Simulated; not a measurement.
# H2O on Nb(110), hollow start, 2x2 cell: work function, bands and core levels, part 5 of 6

Wanted: core-level shifts and unfolded surface bands for H2O on Nb(110), hollow start, 2x2 cell.

DFT, PBE, plane-wave PAW, default files, scalar-relativistic.

So far, work function, upper face (eV): step 2 (the clean face) 4.48; step 3 (relaxation) 3.43; step 4 (layer-resolved bands, DOS and potential) 3.42.

## (6) Before relaxation

The unrelaxed cell shows how much of the result comes from relaxation.

File input.yaml:

```yaml
crystal:
  lattice:
    - [6.62, 0.0, 0.0]
    - [3.31, 4.6810468915, 0.0]
    - [0.0, 0.0, 23.7215703372]
  atoms:
    - { symbol: H, position: [0.251824174, 0.231813713, 0.683832061] }
    - { symbol: H, position: [0.020637282, 0.231813713, 0.683832061] }
    - { symbol: O, position: [0.188344714, 0.125, 0.67329313] }
    - { symbol: Nb, position: [0.0, 0.0, 0.612167328] }
    - { symbol: Nb, position: [0.5, 0.0, 0.612167328] }
    - { symbol: Nb, position: [0.0, 0.5, 0.612167328] }
    - { symbol: Nb, position: [0.5, 0.5, 0.612167328] }
    - { symbol: Nb, position: [0.75, 0.5, 0.513500865] }
    - { symbol: Nb, position: [0.25, 0.5, 0.513500865] }
    - { symbol: Nb, position: [0.75, 0.0, 0.513500865] }
    - { symbol: Nb, position: [0.25, 0.0, 0.513500865] }
    - { symbol: Nb, position: [0.0, 0.0, 0.414834402] }
    - { symbol: Nb, position: [0.5, 0.0, 0.414834402] }
    - { symbol: Nb, position: [0.0, 0.5, 0.414834402] }
    - { symbol: Nb, position: [0.5, 0.5, 0.414834402] }
    - { symbol: Nb, position: [0.75, 0.5, 0.316167939] }
    - { symbol: Nb, position: [0.25, 0.5, 0.316167939] }
    - { symbol: Nb, position: [0.75, 0.0, 0.316167939] }
    - { symbol: Nb, position: [0.25, 0.0, 0.316167939] }
kpoints:
  mp_grid: { grid: [8, 8, 1] }
scf:
  occupations: { method: fermi_dirac, width: 0.05 }
  n_extra_bands: 20
hamiltonian:
  xc: pbe
  pseudopotentials: { kind: paw }
output:
  forces: true
  write_potential: true
  volumetric_format: []
  efg: { contact_densities: true }
  dos:
    projected:
      site_lists:
        adsorbate: [0, 1, 2]
        layer_1: [3, 4, 5, 6]
        layer_2: [7, 8, 9, 10]
        layer_3: [11, 12, 13, 14]
        other_layers: [15, 16, 17, 18]
    de: 0.05
    e_range: [-30, 12]
    method: { smearing: { sigma: 0.15, scheme: gaussian } }
  eigenstates:
    kpoints:
      - [0.0, 0.0, 0.0]
      - [-0.125, 0.0, 0.0]
      - [-0.25, 0.0, 0.0]
      - [-0.375, 0.0, 0.0]
      - [0.5, 0.0, 0.0]
      - [0.375, 0.0, 0.0]
      # [... 26 more points ...]
      - [-0.14285714, 0.14285714, 0.0]
      - [-0.07142857, 0.07142857, 0.0]
    e_range: [-8.0, 4.0]
    unfold:
      supercell_matrix: [[2, 0, 0], [0, 2, 0], [0, 0, 1]]
      layers:
        axis: 3
        edges: [0.147545, 0.437165, 0.437265, 0.562733, 0.562833, 0.852454]
efield:
  axis: 3
  dipole_correction: true
```

Launch:

```console
$ dft run input.yaml --threads 8 --pin off --max-ram 20480MiB --backend cpu --events-out ev --progress --plain --runs-dir out
```

Numbers of over 12 decimals in the logs are rounded to 6 here.

What it wrote:

```text
[...]
Crystal: 19 atoms, lattice volume = 735.097 Å³
Basis set: ecut = 420 eV, 14383 PW (Γ), exchange–correlation on 90×80×320 points (8 copies of the dense FFT grid, shifted against one another)
Bands: 128, of which v1, the nominal top of the filled ones, is band 108 counted from 1 (107 counted from 0)
Symmetry: 1 space group operations
[...]
k-points: 34 of 64 (time reversal used)
[...]
SCF iter   1: F=—  HF=-73426.883563 eV  |F-HF|=—  |Δ(HF+E_count)|=         —  Δρ=8.91e-3  dr2=8.67e0  ethr=1.77e-3  p=0.177 e·Å  D=4.37e-2 V/Å  ΔV_dip=-1.04 eV  dr2_dipole=4.32e-1  V_vac-E_F(+/−)=3.85/4.88 eV  ⟨swp⟩=8.6  Hψ=19639  notcnv=0  defer=53
[...]
SCF iter   8: F=-73426.581369 eV  HF=-73426.581369 eV  |F-HF|=3.06e-8  |Δ(HF+E_count)|=   2.87e-7  Δρ=2.09e-6  dr2=7.46e-8  ethr=4.63e-11  p=0.147 e·Å  D=3.61e-2 V/Å  ΔV_dip=-0.86 eV  dr2_dipole=4.25e-9  V_vac-E_F(+/−)=3.67/4.53 eV  ⟨swp⟩=24.0  Hψ=38244  notcnv=0
SCF 1 converged in 8 iterations: F = -73426.581369 eV  dr2 = 7.46e-8
[...]
SCF converged after 8 iterations
Free energy (F): -73426.581369 eV
[...]
Internal energy: -73426.398950 eV  (E = F + TS)
E sigma→0 (E₀):  -73426.490159 eV
Entropy (-TS):   -0.182420 eV (-9.601 meV/atom)
Fermi energy:    4.878954 eV
Dipole field:    D = 0.036041 V/Å  (p = 0.146411 e·Å, saw-weighted, corrected)
Work function:   Φ+ = 3.6744 eV   Φ− = 4.5292 eV
[...]
--- Forces (eV/Å), atoms counted from 1 ---
  atom   1  H      2.80997930     1.88805353     1.52992934
  atom   2  H     -3.26402235     2.19586889     1.75415665
  atom   3  O      0.43006549    -4.08590509     0.13821233
  atom   4  Nb    -1.15024874    -0.55167300    -1.22676517
  atom   5  Nb     1.16585110    -0.55852249    -1.25207214
  atom   6  Nb     0.01070990     1.74642314    -1.92117264
  atom   7  Nb    -0.00664362    -0.69673012    -0.24584709
  atom   8  Nb    -0.02102556     0.00867964     0.30289144
  atom   9  Nb     0.02499030     0.00878411     0.30677873
  atom  10  Nb     0.00303974     0.01818773     0.15396886
  atom  11  Nb    -0.00177197     0.01066115     0.31150392
  atom  12  Nb    -0.05652566    -0.00830526    -0.36907019
  atom  13  Nb     0.05773504    -0.00765289    -0.36960234
  atom  14  Nb    -0.00044391     0.01547187    -0.34124805
  atom  15  Nb    -0.00231001     0.04102582    -0.33078054
  atom  16  Nb     0.00782125    -0.01392933     0.38254139
  atom  17  Nb    -0.00681437    -0.01386802     0.38151262
  atom  18  Nb     0.00018736     0.02254080     0.38969254
  atom  19  Nb    -0.00057760    -0.01913023     0.40555412
  max |Σ_I F_I| component: 1.84e-4 eV/Å
[...]
atom   1  H  V_zz =    +4.196598   η = 0.1266   by run symmetry: allowed
            electrostatic potential = -33.674818 V   contact ρ = 2.999054 e/Å³
  atom   2  H  V_zz =    +4.683206   η = 0.1106   by run symmetry: allowed
            electrostatic potential = -33.683728 V   contact ρ = 3.089535 e/Å³
  atom   3  O  V_zz =   +11.382861   η = 0.9092   by run symmetry: allowed
            electrostatic potential = -615.426129 V   contact ρ = 2155.690947 e/Å³
  atom   4  Nb V_zz =    +5.128350   η = 0.6218   by run symmetry: allowed
            electrostatic potential = -6130.187955 V   contact ρ = 540918.849884 e/Å³
  atom   5  Nb V_zz =    +5.122414   η = 0.6317   by run symmetry: allowed
            electrostatic potential = -6130.189901 V   contact ρ = 540918.758777 e/Å³
  atom   6  Nb V_zz =    +6.385067   η = 0.5449   by run symmetry: allowed
            electrostatic potential = -6130.300742 V   contact ρ = 540918.524967 e/Å³
  atom   7  Nb V_zz =    -7.502215   η = 0.9898   by run symmetry: allowed
            electrostatic potential = -6130.198690 V   contact ρ = 540923.189812 e/Å³
  atom   8  Nb V_zz =    +2.942447   η = 0.2787   by run symmetry: allowed
            electrostatic potential = -6130.723074 V   contact ρ = 540925.593268 e/Å³
  atom   9  Nb V_zz =    +2.951477   η = 0.2736   by run symmetry: allowed
            electrostatic potential = -6130.721827 V   contact ρ = 540925.592231 e/Å³
  atom  10  Nb V_zz =    -1.438446   η = 0.0460   by run symmetry: allowed
            electrostatic potential = -6130.746565 V   contact ρ = 540925.633913 e/Å³
  atom  11  Nb V_zz =    +2.714043   η = 0.4891   by run symmetry: allowed
            electrostatic potential = -6130.697839 V   contact ρ = 540925.793999 e/Å³
  atom  12  Nb V_zz =    +1.978799   η = 0.3478   by run symmetry: allowed
            electrostatic potential = -6130.712087 V   contact ρ = 540925.957205 e/Å³
  atom  13  Nb V_zz =    +1.973005   η = 0.3580   by run symmetry: allowed
            electrostatic potential = -6130.711982 V   contact ρ = 540925.958714 e/Å³
  atom  14  Nb V_zz =    +2.291321   η = 0.4965   by run symmetry: allowed
            electrostatic potential = -6130.722860 V   contact ρ = 540925.823785 e/Å³
  atom  15  Nb V_zz =    +2.349281   η = 0.8918   by run symmetry: allowed
            electrostatic potential = -6130.719012 V   contact ρ = 540925.936378 e/Å³
  atom  16  Nb V_zz =    -5.563919   η = 0.2400   by run symmetry: allowed
            electrostatic potential = -6130.224370 V   contact ρ = 540924.177224 e/Å³
  atom  17  Nb V_zz =    -5.561434   η = 0.2400   by run symmetry: allowed
            electrostatic potential = -6130.224397 V   contact ρ = 540924.174612 e/Å³
  atom  18  Nb V_zz =    -5.655931   η = 0.2554   by run symmetry: allowed
            electrostatic potential = -6130.222332 V   contact ρ = 540924.010277 e/Å³
  atom  19  Nb V_zz =    -5.810233   η = 0.3431   by run symmetry: allowed
            electrostatic potential = -6130.207285 V   contact ρ = 540924.074472 e/Å³
--- Band table (eV; the first three rows and the last of 34) ---
  k-point 0: bands = [... 104 lower, 5.0318, 5.0746, 5.0957, 5.1913, 5.3705, 5.5428, 6.2077, 6.2239, ... 16 higher]
  k-point 1: bands = [... 104 lower, 5.0450, 5.0725, 5.0934, 5.0995, 5.2554, 5.4563, 5.8586, 5.8874, ... 16 higher]
  k-point 2: bands = [... 104 lower, 4.8366, 4.9001, 4.9810, 5.0064, 5.1649, 5.2157, 5.3268, 5.4785, ... 16 higher]
  k-point 33: bands = [... 104 lower, 4.4958, 4.5180, 4.5349, 4.5545, 4.5678, 4.7967, 4.9911, 5.0944, ... 16 higher]
```

Elapsed: 56 s, on 8 threads of Intel Xeon 6975P-C (Granite Rapids), shared host; peak memory 5.9 GiB; 7.2 min of CPU time.

This step gave:

```yaml
free_energy: -73426.5814 eV
energy_at_zero_smearing: -73426.4902 eV
smearing_term_ts: 0.1824 eV
fermi_energy: 4.879 eV
share_of_occupied_states_in_no_projected_shell: 0.008 of the occupied states in the window
dos_at_the_fermi_level: 22.33 states/eV/cell
work_function_upper_face: 3.674 eV
work_function_lower_face: 4.529 eV
```

A(k,E), total over k along the path and E. Zero: Fermi level.

Ten even steps from '_' (0.04 eV⁻¹) to '@' (5.39 eV⁻¹), each cell a mean:
```
--::..--..::==++##**==--==--..::--..----++++====--....------
..::..::------==**++--::::::::..----------++------::::--::..
..::....======++####--......--..::++====**--::..--====--::..
------::==**##@@@@**==::::------::==######--::--++--====--==
::--==******++##@@==::::::::--++****++++%%@@**++==----++==::
..::++@@##********==--::::..::**@@##******%%%%++--==****::..
::==**##**============--::::==##**++====++**##**==++**++==::
%%%%**========::..--::..--%%##++========::::++####********##
==--::........__..----::::----::............==++**####**====
--------..______::++++==--------::..______::==++####**====--
====----::____..--==**++++====----::____..----====::..--====
======::--::..----::==##**====--::--....--::::....____..====
--::::::::--==--..::..--==::::::::::====::::..__________..::
______::::::::::::____________....::..::::..________________
______....::::....______________....::::....________________
________........__________________......::__________________
__________::::..____________________::::..__________________
____________..______________________________________________
____________________________________________________________
____________________________________________________________
____________________________________________________________
____________________________________________________________
```
Columns: k along the path (Å⁻¹) from 0 to 5.89 (not evenly spaced); rows upwards: E (eV) from -7.7 to 1.71.

Peaks of A(k,E) at the labelled points: for each region the eleven nearest the zero at most, each over 6 % of that point's highest, less those above the energy where the solved bands run out; weight and spread sum the levels within three half widths or 0.3 eV, so near peaks share levels. Peaks of the spectral function, the first 40 of 111 rows:

```csv
point,weight on,E (eV),A (1/eV),weight near the peak,rms spread of levels (eV)
"(½,0)",total,-3.4,3.363,2.037,0.075
"(½,0)",total,-2.68,3.213,2.043,0.143
"(½,0)",total,-1.56,5.363,3.891,0.14
"(½,0)",total,0.16,2.663,1.989,0.145
"(½,0)",total,1.64,2.053,1.689,0.218
"(½,0)",top,-3.4,0.567,0.321,0.116
"(½,0)",top,-2.68,1.096,0.754,0.151
"(½,0)",top,-1.58,1.05,0.862,0.193
"(½,0)",top,0.16,0.64,0.46,0.144
"(½,0)",top,1.36,0.567,0.461,0.196
"(½,0)",middle,-3.4,1.417,0.89,0.054
"(½,0)",middle,-2.66,0.569,0.324,0.17
"(½,0)",middle,-1.6,1.818,1.283,0.134
"(½,0)",middle,0.16,0.984,0.717,0.129
"(½,0)",middle,1.64,0.365,0.29,0.219
"(½,0)",bottom,-3.38,1.384,0.89,0.167
"(½,0)",bottom,-2.68,1.549,0.964,0.118
"(½,0)",bottom,-1.54,2.555,1.743,0.104
"(½,0)",bottom,0.18,1.042,0.811,0.157
"(½,0)",bottom,1.64,1.2,0.865,0.163
Γ,total,-5.5,1.696,0.986,0
Γ,total,-4.52,1.79,0.953,0
Γ,total,-3.68,3.01,1.928,0.08
Γ,total,-1.54,2.404,2.112,0.176
Γ,total,-1.24,2.724,2.962,0.33
Γ,total,-0.66,3.801,3.603,0.299
Γ,total,0.16,4.117,4.967,0.354
Γ,total,1.48,2.579,2.038,0.173
Γ,top,-5.48,0.226,0.117,0
Γ,top,-4.52,0.542,0.301,0
Γ,top,-3.7,0.709,0.464,0.119
Γ,top,-1.22,1.091,1.725,0.34
Γ,top,-0.74,1.664,1.498,0.252
Γ,top,0.48,0.763,0.712,0.217
Γ,middle,-5.5,0.733,0.443,0
Γ,middle,-4.52,0.357,0.169,0
Γ,middle,-3.66,0.929,0.592,0.069
Γ,middle,-1.58,0.677,0.443,0.136
Γ,middle,-0.62,0.745,0.444,0.147
Γ,middle,0.16,1.586,1.691,0.291
```

The planar mean, electrostatic potential oscillates, so the rows of the table below give means over windows of 1 Å about each position, cut where the curve ends. Its maxima inside the range that stand out by 2 % of the span (Å: eV): 8.6: -1.15, 11.0: -1.09, 13.3: -0.986. Its minima: 7.6: -21.5, 9.8: -21.4, 12.2: -21.4, 14.5: -21.8.

From the Fermi level. The planar mean, electrostatic potential by z; means over each step:

```csv
z (Å),"planar mean, electrostatic potential (eV)"
0,4.19
1,4.44
2,4.53
3,4.53
4,4.50
5,4.25
6,2.01
7,-12.7
8,-12.5
9,-6.13
10,-17.5
11,-3.56
12,-17.3
13,-6.48
14,-12.1
15,-13.6
16,-1.44
17,2.87
18,3.61
19,3.67
20,3.67
21,3.67
22,3.67
23,3.84
```

Levels are drawn here with a half width of 0.2 eV, so heights of A(k,E) don't compare between steps with other widths.

Side by side:

```csv
quantity,this run,base run,difference
"work function, upper face (eV)",3.6736,3.421,0.253
"work function, lower face (eV)",4.5294,4.5366,-0.00720
DOS at the Fermi level (states/eV/cell),22.327,22.047,0.280
```

One result that differs is the work function, upper face, 3.67 eV against 3.42 eV.

[end of part 5 of 6]

[Logs are printed without paths, hosts, clocks, repeated set-up lines and the standing remarks that a program may print on its own settings, such as how far it seeks lower states.]

[Hosts, paths, dates, database ids (printed as entryN), source tags and the programs' standing remarks are cut or masked in the printed files.]

[Maps of the electrostatic potential energy from the program leave out the sawtooth potential of an applied field or a dipole correction, so their vacuum need not be flat; work functions include it.]
